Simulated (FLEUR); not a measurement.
# 1 ML Ni on Ir(001), 1 substrate layers: which magnetic order is lowest, part 2 of 3

A self-consistent run ends on one state, which hangs on the start. Several orders of 1 ML Ni on Ir(001), 1 substrate layers are started in FLEUR and their energies compared.

FLEUR MaX-R8.1; Wu-Cohen GGA; all-electron FLAPW film, Dirac cores, scalar-relativistic bands.

So far. Step 2 (Order 1, typed as ferro +): After 112 cycles the largest moment stands at 0.192 μB.

## Step 3: Start 2: antiferro q=(0,1/2,0) +-

An opposed order shows whether neighbours prefer unlike signs.

The cell is doubled to 4 atoms to hold this order. The mesh is halved along the doubled vector, so that both cells sample the same points. The k list default-1 (kpts.xml, not shown) is a Γ-centred 10×5×1 mesh.

inp.xml reads:

```
<?xml version="1.0" encoding="UTF-8" standalone="no"?>
<fleurInput fleurInputVersion="0.39">
   <comment>
      NiIr
   </comment>
   <calculationSetup>
      <cutoffs Kmax="3.6" Gmax="12.6" GmaxXC="12.6" numbands="0"/>
      <scfLoop itmax="120" minDistance="0.00002" maxIterBroyd="15" imix="Anderson" alpha="0.03" precondParam="0.0" spinf="2.0" sdNocoIR="T"/>
      <coreElectrons ctail="T" frcor="F" kcrel="1" coretail_lmax="0"/>
      <xcFunctional name="wc" relativisticCorrections="F"/>
      <magnetism jspins="2"/>
      <soc l_soc="F" theta="0.0" phi="0.0" spav="F"/>
      <expertModes spex="0" secvar="F"/>
      <geometryOptimization l_f="F" forcealpha="1.0" forcemix="BFGS" epsdisp="0.00001" epsforce="0.00001"/>
      <ldaU l_linMix="F" mixParam="0.05" spinf="1.0"/>
   </calculationSetup>
   <cell>
      <bzIntegration valenceElectrons="66.0" mode="hist" fermiSmearingEnergy="0.00293995">
         <kPointListSelection listName="default-1"/>
         <xi:include xmlns:xi="http://www.w3.org/2001/XInclude" href="kpts.xml"> </xi:include>
      </bzIntegration>
      <xi:include xmlns:xi="http://www.w3.org/2001/XInclude" href="sym.xml"> </xi:include>
      <filmLattice scale="1.0" dVac="8.77" dTilda="11.27">
         <bravaisMatrixFilm>
            <row-1>    5.1193965729178723     0.0000000000000000</row-1>
            <row-2>    0.0000000000000000    10.2387931458357446</row-2>
         </bravaisMatrixFilm>
         <vacuumEnergyParameters vacuum="1" spinUp="-.25" spinDown="-.25"/>
         <vacuumEnergyParameters vacuum="2" spinUp="-.25" spinDown="-.25"/>
      </filmLattice>
   </cell>
   <atomSpecies>
      <species name="Iridium (Ir)" element="Ir" atomicNumber="77">
         <mtSphere radius="2.33" gridPoints="771" logIncrement="0.017"/>
         <atomicCutoffs lmax="8" lnonsphr="6"/>
         <electronConfig flipSpins="F">
            <coreConfig>(1s1/2) (2s1/2) (2p1/2) (2p3/2) (3s1/2) (3p1/2) (3p3/2) (4s1/2) (3d3/2) (3d5/2) (4p1/2) (4p3/2) (5s1/2) (4d3/2) (4d5/2) (4f5/2) (4f7/2)</coreConfig>
            <valenceConfig>(5p1/2) (5p3/2) (6s1/2) (5d3/2) (5d5/2)</valenceConfig>
            <stateOccupation state="(5d3/2)" spinUp="1.400000" spinDown="1.400000"/>
            <stateOccupation state="(5d5/2)" spinUp="2.100000" spinDown="2.100000"/>
         </electronConfig>
         <energyParameters s="6" p="6" d="5" f="5"/>
         <lo type="SCLO" l="1" n="5" eDeriv="0"/>
      </species>
      <species name="Nickel (Ni1.001" element="Ni" atomicNumber="28">
         <mtSphere radius="2.33" gridPoints="771" logIncrement="0.016"/>
         <atomicCutoffs lmax="8" lnonsphr="6"/>
         <electronConfig flipSpins="F">
            <coreConfig>(1s1/2) (2s1/2) (2p1/2) (2p3/2)</coreConfig>
            <valenceConfig>(3s1/2) (3p1/2) (3p3/2) (4s1/2) (3d3/2) (3d5/2)</valenceConfig>
            <stateOccupation state="(3d3/2)" spinUp="1.6" spinDown="1.6"/>
            <stateOccupation state="(3d5/2)" spinUp="2.9005" spinDown="1.8995"/>
         </electronConfig>
         <energyParameters s="4" p="4" d="3" f="4"/>
         <lo type="SCLO" l="0" n="3" eDeriv="0"/>
         <lo type="SCLO" l="1" n="3" eDeriv="0"/>
      </species>
      <species name="Nickel (Ni-1.001" element="Ni" atomicNumber="28">
         <mtSphere radius="2.33" gridPoints="771" logIncrement="0.016"/>
         <atomicCutoffs lmax="8" lnonsphr="6"/>
         <electronConfig flipSpins="F">
            <coreConfig>(1s1/2) (2s1/2) (2p1/2) (2p3/2)</coreConfig>
            <valenceConfig>(3s1/2) (3p1/2) (3p3/2) (4s1/2) (3d3/2) (3d5/2)</valenceConfig>
            <stateOccupation state="(3d3/2)" spinUp="1.6" spinDown="1.6"/>
            <stateOccupation state="(3d5/2)" spinUp="1.8995" spinDown="2.9005"/>
         </electronConfig>
         <energyParameters s="4" p="4" d="3" f="4"/>
         <lo type="SCLO" l="0" n="3" eDeriv="0"/>
         <lo type="SCLO" l="1" n="3" eDeriv="0"/>
      </species>
   </atomSpecies>
   <atomGroups>
      <atomGroup species="Iridium (Ir)">
         <filmPos label="                   1">.0000000000 .0000000000 -1.6533920420</filmPos>
         <filmPos label="                   2">.0000000000 1.000/2.000 -1.6533920420</filmPos>
         <force calculate="T" relaxXYZ="TTT"/>
      </atomGroup>
      <atomGroup species="Nickel (Ni1.001">
         <filmPos label="                   3">1.000/2.000 1.000/4.000 1.6533920420</filmPos>
         <force calculate="T" relaxXYZ="TTT"/>
      </atomGroup>
      <atomGroup species="Nickel (Ni-1.001">
         <filmPos label="                   4">1.000/2.000 -1.000/4.000 1.6533920420</filmPos>
         <force calculate="T" relaxXYZ="TTT"/>
      </atomGroup>
   </atomGroups>
   <output dos="F" band="F" slice="F">
      <bandDOS minEnergy="-.5*Htr" maxEnergy="0.5*Htr" sigma="0.015" storeEVData="T"/>
      <plotting iplot="0" polar="F">
         <plot TwoD="T" vec1="  1.0  0.0  0.0" vec2="  0.0  1.0  0.0" vec3="  0.0  0.0  1.0" zero="  0.0  0.0 -0.5" file="plot"/>
      </plotting>
      <moessbauerParams electricFieldGradient="F" isomerShift="F" coreHyperfine="F" valenceHyperfine="F"/>
   </output>
</fleurInput>
```

crystal.txt reads:

```
NiIr
&input film=T cartesian=F /
2.70906800000  0.00000000000  0.00000000000
0.00000000000  5.41813600000  0.00000000000
0.00000000000  0.00000000000  1.00000000000
1.8897261246
1.0 1.0 1.0

4
77 0.00000000000  0.00000000000  -1.65339204199
77 0.00000000000  0.50000000000  -1.65339204199
28 0.50000000000  0.25000000000  1.65339204199 : 1.001
28 0.50000000000  0.75000000000  1.65339204199 : -1.001

&kpt div1=10 div2=5 div3=1 gamma=T /
```

Run with:

```console
$ OMP_NUM_THREADS=1 inpgen -f crystal.txt > inpgen.log  # inp.xml is then edited as shown
$ OMP_NUM_THREADS=1 mpirun -n 4 fleur_MPI > fleur.log
```

Output:

```text
[banner, memory and clock lines left out]
Welcome to FLEUR        (www.flapw.de)
      MaX-Release 8.1          (www.max-centre.eu)

 ========== k-point set info ==========
 Selected k-point list: default-1
 k-point list type: mesh
 0 x 0 x 0
 Number of k points: 20

 ------------Calculation Setup---------------------------
 Number of PE/node        :            4
 Number of OMP-threads    :            1
 k-points in parallel     :            4
 pe's per k-point         :            1
 No of k-point loops      :            5
 Eigenvalue solver        :       lapack
 Number of basis functions:          504
 Approximate size of matrices (H+S) per k-point:         0.008 GB
 [... lines of the core solver left out ...]
 Iteration:     1   Distance:      23.63086004 me/bohr^3
 [... lines of the core solver left out ...]
 Iteration:     2   Distance:      15.80180120 me/bohr^3
 [... lines of the core solver left out ...]
 Iteration:     3   Distance:      12.77987640 me/bohr^3
 [... lines of the core solver left out ...]
 Iteration:     4   Distance:       8.53011403 me/bohr^3
 [... lines of the core solver left out ...]
 Iteration:     5   Distance:       9.43360854 me/bohr^3
 [... lines of the core solver left out ...]
 Iteration:     6   Distance:       6.27688878 me/bohr^3
 [... lines of the core solver left out ...]
 Iteration:     7   Distance:       6.05761918 me/bohr^3
 [... lines of the core solver left out ...]
[... rest left out ...]

--- out.xml (last complete iteration) ---
<iteration numberForCurrentRun="   62" overallNumber="   62">
         [... left out ...]
         <bandgap value="0.0214885551" units="eV"/>
         <sumValenceSingleParticleEnergies value="-79.2596966489" units="Htr"/>
         <FermiEnergy value="-0.1785938006" units="Htr"/>
         <valenceDensity>
            <mtCharges spin="1">
               <mtCharge atomType="1" total="6.3307498" s="0.2023343" p="3.0739712" d="3.0368205" f="0.0140720"/>
               <mtCharge atomType="2" total="8.4999406" s="1.1934321" p="3.1432124" d="4.1489106" f="0.0107336"/>
               <mtCharge atomType="3" total="8.4999402" s="1.1934321" p="3.1432124" d="4.1489102" f="0.0107336"/>
            </mtCharges>
            <mtCharges spin="2">
               <mtCharge atomType="1" total="6.3307498" s="0.2023343" p="3.0739712" d="3.0368205" f="0.0140720"/>
               <mtCharge atomType="2" total="8.4999402" s="1.1934321" p="3.1432124" d="4.1489102" f="0.0107336"/>
               <mtCharge atomType="3" total="8.4999406" s="1.1934321" p="3.1432124" d="4.1489106" f="0.0107336"/>
            </mtCharges>
            <spinDependentCharge spin="1" total="33.0000003" interstitial="3.0969166" mtSpheres="29.6613805" vacuum1="0.0859872" vacuum2="0.1557161"/>
            <spinDependentCharge spin="2" total="33.0000003" interstitial="3.0969166" mtSpheres="29.6613805" vacuum1="0.0859872" vacuum2="0.1557161"/>
            <totalCharge value="66.0000006794"/>
         </valenceDensity>
         [... left out ...]
         <magneticMomentsInMTSpheres units="muBohr">
            <globalMagMoment atomType="1" vec="0.00000   0.00000   0.00000"/>
            <localMagMoment atomType="1" vec="0.00000   0.00000   0.00000"/>
            <globalMagMoment atomType="2" vec="0.00000   0.00000   0.00000"/>
            <localMagMoment atomType="2" vec="0.00000   0.00000   0.00000"/>
            <globalMagMoment atomType="3" vec="0.00000   0.00000   0.00000"/>
            <localMagMoment atomType="3" vec="0.00000   0.00000   0.00000"/>
         </magneticMomentsInMTSpheres>
         [... left out ...]
         <totalEnergy value="   -38754.5582539689" units="Htr">
            <sumOfEigenvalues value="   -23777.3365101825">
               <coreElectrons value="-23698.0768135336"/>
               <valenceElectrons value="-79.2596966489"/>
            </sumOfEigenvalues>
            <densityCoulombPotentialIntegral value="-66494.0229953100"/>
            <densityEffectivePotentialIntegral value="-67571.9166352813"/>
            <chargeDenXCDenIntegral value="-822.0289387142"/>
            <FockExchangeEnergyValence value="0.0000000000"/>
            <FockExchangeEnergyCore value="0.0000000000"/>
         [... left out ...]
            <tkbTimesEntropy value="0.0071341439"/>
            <freeEnergy value="-38754.5653881127"/>
            <extrapolationTo0K value="-38754.5618210408"/>
         </totalEnergy>
         <densityConvergence units="me/bohr^3">
            <chargeDensity spin="1" distance="0.0000087855"/>
            <chargeDensity spin="2" distance="0.0000087871"/>
            <overallChargeDensity distance="0.0000077418"/>
            <spinDensity distance="0.0000157753"/>
         </densityConvergence>
      </iteration>
```

Elapsed: 3.5 min, on 4 MPI ranks of Arm Neoverse V2, shared host; peak memory 0.6 GiB.

The spin moment in the muffin-tin sphere vanishes on all atoms.

Numbers from this step:

```yaml
free_energy: -1054565.4476 eV
program_s_band_gap_on_this_mesh_in_a_metal_only_a_level_spacing: 0.02149 eV
final_state: non-magnetic
```

It lies 5.86 meV a seeded atom over the first start.

## Step 4: Order 3, typed as antiferro q=(1/2,1/2,0) +-

Another pattern of signs weighs the neighbour shells otherwise.

The cell is doubled to 4 atoms to hold this order. The mesh is halved along the doubled vector, so that both cells sample the same points. The k list default-1 (kpts.xml, not shown) is a Γ-centred 5×10×1 mesh.

Changes to inp.xml since step 3:

```diff
@@ -24,4 +24,4 @@
          <bravaisMatrixFilm>
-            <row-1>    5.1193965729178723     0.0000000000000000</row-1>
-            <row-2>    0.0000000000000000    10.2387931458357446</row-2>
+            <row-1>   10.2387931458357446     0.0000000000000000</row-1>
+            <row-2>    5.1193965729178723     5.1193965729178723</row-2>
          </bravaisMatrixFilm>
@@ -74,3 +74,3 @@
          <filmPos label="                   1">.0000000000 .0000000000 -1.6533920420</filmPos>
-         <filmPos label="                   2">.0000000000 1.000/2.000 -1.6533920420</filmPos>
+         <filmPos label="                   2">1.000/2.000 .0000000000 -1.6533920420</filmPos>
          <force calculate="T" relaxXYZ="TTT"/>
@@ -78,3 +78,3 @@
       <atomGroup species="Nickel (Ni1.001">
-         <filmPos label="                   3">1.000/2.000 1.000/4.000 1.6533920420</filmPos>
+         <filmPos label="                   3">.0000000000 1.000/2.000 1.6533920420</filmPos>
          <force calculate="T" relaxXYZ="TTT"/>
@@ -82,3 +82,3 @@
       <atomGroup species="Nickel (Ni-1.001">
-         <filmPos label="                   4">1.000/2.000 -1.000/4.000 1.6533920420</filmPos>
+         <filmPos label="                   4">1.000/2.000 1.000/2.000 1.6533920420</filmPos>
          <force calculate="T" relaxXYZ="TTT"/>
```

crystal.txt reads:

```
NiIr
&input film=T cartesian=F /
5.41813600000  0.00000000000  0.00000000000
2.70906800000  2.70906800000  0.00000000000
0.00000000000  0.00000000000  1.00000000000
1.8897261246
1.0 1.0 1.0

4
77 0.00000000000  0.00000000000  -1.65339204199
77 0.50000000000  0.00000000000  -1.65339204199
28 0.00000000000  0.50000000000  1.65339204199 : 1.001
28 0.50000000000  0.50000000000  1.65339204199 : -1.001

&kpt div1=5 div2=10 div3=1 gamma=T /
```

Output:

```text
[banner, memory and clock lines left out]
Welcome to FLEUR        (www.flapw.de)
      MaX-Release 8.1          (www.max-centre.eu)

 ========== k-point set info ==========
 Selected k-point list: default-1
 k-point list type: mesh
 0 x 0 x 0
 Number of k points: 20

 [... set-up left out ...]
 Iteration:     1   Distance:      23.75859166 me/bohr^3
 [... lines of the core solver left out ...]
 Iteration:     2   Distance:      16.12726695 me/bohr^3
 [... lines of the core solver left out ...]
 Iteration:     3   Distance:      12.88532765 me/bohr^3
[...]
<sumOfEigenvalues value="   -23777.3366399483">
               <coreElectrons value="-23698.0768952350"/>
               <valenceElectrons value="-79.2597447133"/>
            </sumOfEigenvalues>
         [... left out ...]
            <freeEnergy value="-38754.5653889554"/>
            <extrapolationTo0K value="-38754.5618180969"/>
         </totalEnergy>
         <densityConvergence units="me/bohr^3">
            <chargeDensity spin="1" distance="0.0000116373"/>
            <chargeDensity spin="2" distance="0.0000116179"/>
            <overallChargeDensity distance="0.0000188084"/>
            <spinDensity distance="0.0000136766"/>
         </densityConvergence>
      </iteration>
```

The job ended after 3.4 min (4 MPI ranks; peak memory 0.58 GiB; 14 min of CPU time).

The spin moment in the muffin-tin sphere vanishes on all atoms.

This step gave:

- free energy: -1054565.4476 eV
- program's band gap on this mesh (in a metal only a level spacing): 0 eV
- final state: non-magnetic

It lies 5.85 meV a seeded atom over the first start.

## Step 5: Start 4: no spin polarisation

A spinless run gives the zero against which the gain from the moments is read.

The k list default-1 (kpts.xml, not shown) is a Γ-centred 10×10×1 mesh.

Changes to inp.xml since step 4:

```diff
@@ -10,3 +10,3 @@
       <xcFunctional name="wc" relativisticCorrections="F"/>
-      <magnetism jspins="2"/>
+      <magnetism jspins="1"/>
       <soc l_soc="F" theta="0.0" phi="0.0" spav="F"/>
@@ -17,3 +17,3 @@
    <cell>
-      <bzIntegration valenceElectrons="66.0" mode="hist" fermiSmearingEnergy="0.00293995">
+      <bzIntegration valenceElectrons="33.0" mode="hist" fermiSmearingEnergy="0.00293995">
          <kPointListSelection listName="default-1"/>
@@ -24,4 +24,4 @@
          <bravaisMatrixFilm>
-            <row-1>   10.2387931458357446     0.0000000000000000</row-1>
-            <row-2>    5.1193965729178723     5.1193965729178723</row-2>
+            <row-1>    5.1193965729178723     0.0000000000000000</row-1>
+            <row-2>    0.0000000000000000     5.1193965729178723</row-2>
          </bravaisMatrixFilm>
@@ -44,3 +44,3 @@
       </species>
-      <species name="Nickel (Ni1.001" element="Ni" atomicNumber="28">
+      <species name="Nickel (Ni)" element="Ni" atomicNumber="28">
          <mtSphere radius="2.33" gridPoints="771" logIncrement="0.016"/>
@@ -50,17 +50,4 @@
             <valenceConfig>(3s1/2) (3p1/2) (3p3/2) (4s1/2) (3d3/2) (3d5/2)</valenceConfig>
-            <stateOccupation state="(3d3/2)" spinUp="1.6" spinDown="1.6"/>
-            <stateOccupation state="(3d5/2)" spinUp="2.9005" spinDown="1.8995"/>
-         </electronConfig>
-         <energyParameters s="4" p="4" d="3" f="4"/>
-         <lo type="SCLO" l="0" n="3" eDeriv="0"/>
-         <lo type="SCLO" l="1" n="3" eDeriv="0"/>
-      </species>
-      <species name="Nickel (Ni-1.001" element="Ni" atomicNumber="28">
-         <mtSphere radius="2.33" gridPoints="771" logIncrement="0.016"/>
-         <atomicCutoffs lmax="8" lnonsphr="6"/>
-         <electronConfig flipSpins="F">
-            <coreConfig>(1s1/2) (2s1/2) (2p1/2) (2p3/2)</coreConfig>
-            <valenceConfig>(3s1/2) (3p1/2) (3p3/2) (4s1/2) (3d3/2) (3d5/2)</valenceConfig>
-            <stateOccupation state="(3d3/2)" spinUp="1.6" spinDown="1.6"/>
-            <stateOccupation state="(3d5/2)" spinUp="1.8995" spinDown="2.9005"/>
+            <stateOccupation state="(3d3/2)" spinUp="1.600000" spinDown="1.600000"/>
+            <stateOccupation state="(3d5/2)" spinUp="2.400000" spinDown="2.400000"/>
          </electronConfig>
@@ -74,11 +61,6 @@
          <filmPos label="                   1">.0000000000 .0000000000 -1.6533920420</filmPos>
-         <filmPos label="                   2">1.000/2.000 .0000000000 -1.6533920420</filmPos>
          <force calculate="T" relaxXYZ="TTT"/>
       </atomGroup>
-      <atomGroup species="Nickel (Ni1.001">
-         <filmPos label="                   3">.0000000000 1.000/2.000 1.6533920420</filmPos>
-         <force calculate="T" relaxXYZ="TTT"/>
-      </atomGroup>
-      <atomGroup species="Nickel (Ni-1.001">
-         <filmPos label="                   4">1.000/2.000 1.000/2.000 1.6533920420</filmPos>
+      <atomGroup species="Nickel (Ni)">
+         <filmPos label="                   2">1.000/2.000 1.000/2.000 1.6533920420</filmPos>
          <force calculate="T" relaxXYZ="TTT"/>
```

crystal.txt reads:

```
NiIr
&input film=T cartesian=F /
2.70906800000  0.00000000000  0.00000000000
0.00000000000  2.70906800000  0.00000000000
0.00000000000  0.00000000000  1.00000000000
1.8897261246
1.0 1.0 1.0

2
77 0.00000000000  0.00000000000  -1.65339204199
28 0.50000000000  0.50000000000  1.65339204199

&kpt div1=10 div2=10 div3=1 gamma=T /
```

Output:

```text
[banner, memory and clock lines left out]
Welcome to FLEUR        (www.flapw.de)
      MaX-Release 8.1          (www.max-centre.eu)

 ========== k-point set info ==========
 Selected k-point list: default-1
 k-point list type: mesh
 0 x 0 x 0
 Number of k points: 24

 [... set-up left out ...]
 Iteration:     1   Distance:       0.00000000 me/bohr^3

 ********************************************************************
 Run finished successfully
 Stop message:
   all done
 ********************************************************************
```

The job ended after 1.5 s (4 MPI ranks; peak memory 0.08 GiB).

The run ended without a usable result.

## Step 6: Energies of the orders

Free energies are divided by the number of seeded atoms, so that cells of unlike size compare. Wavevectors q in the names are fractions of the primitive cell's reciprocal vectors.

Orders:

```csv
start,final state,typed order kept,energy over the lowest (meV a seeded atom),largest sphere moment (μB),net moment (μB a primitive cell),mesh matched,CPU time (s)
ferro +,ferromagnetic,yes,0,0.1919,0.3389,yes,550.7
"antiferro q=(0,1/2,0) +-",non-magnetic,no,5.857,0,0,yes,848.3
"antiferro q=(1/2,1/2,0) +-",non-magnetic,no,5.846,0,0,yes,811.2
```

[end of part 2 of 3]

[Logs and program files are shortened in this print: banners, set-up blocks, solver, clock and traceback lines can be left out without a mark of their own.]

[Logs are printed without paths, hosts, clocks, repeated set-up lines and the standing remarks that a program may print on its own settings, such as how far it seeks lower states.]

[Hosts, paths, dates, database ids (printed as entryN), source tags and the programs' standing remarks are cut or masked in the printed files.]

[Where a cell is said to come from a database of computed structures, the database is the Materials Project.]
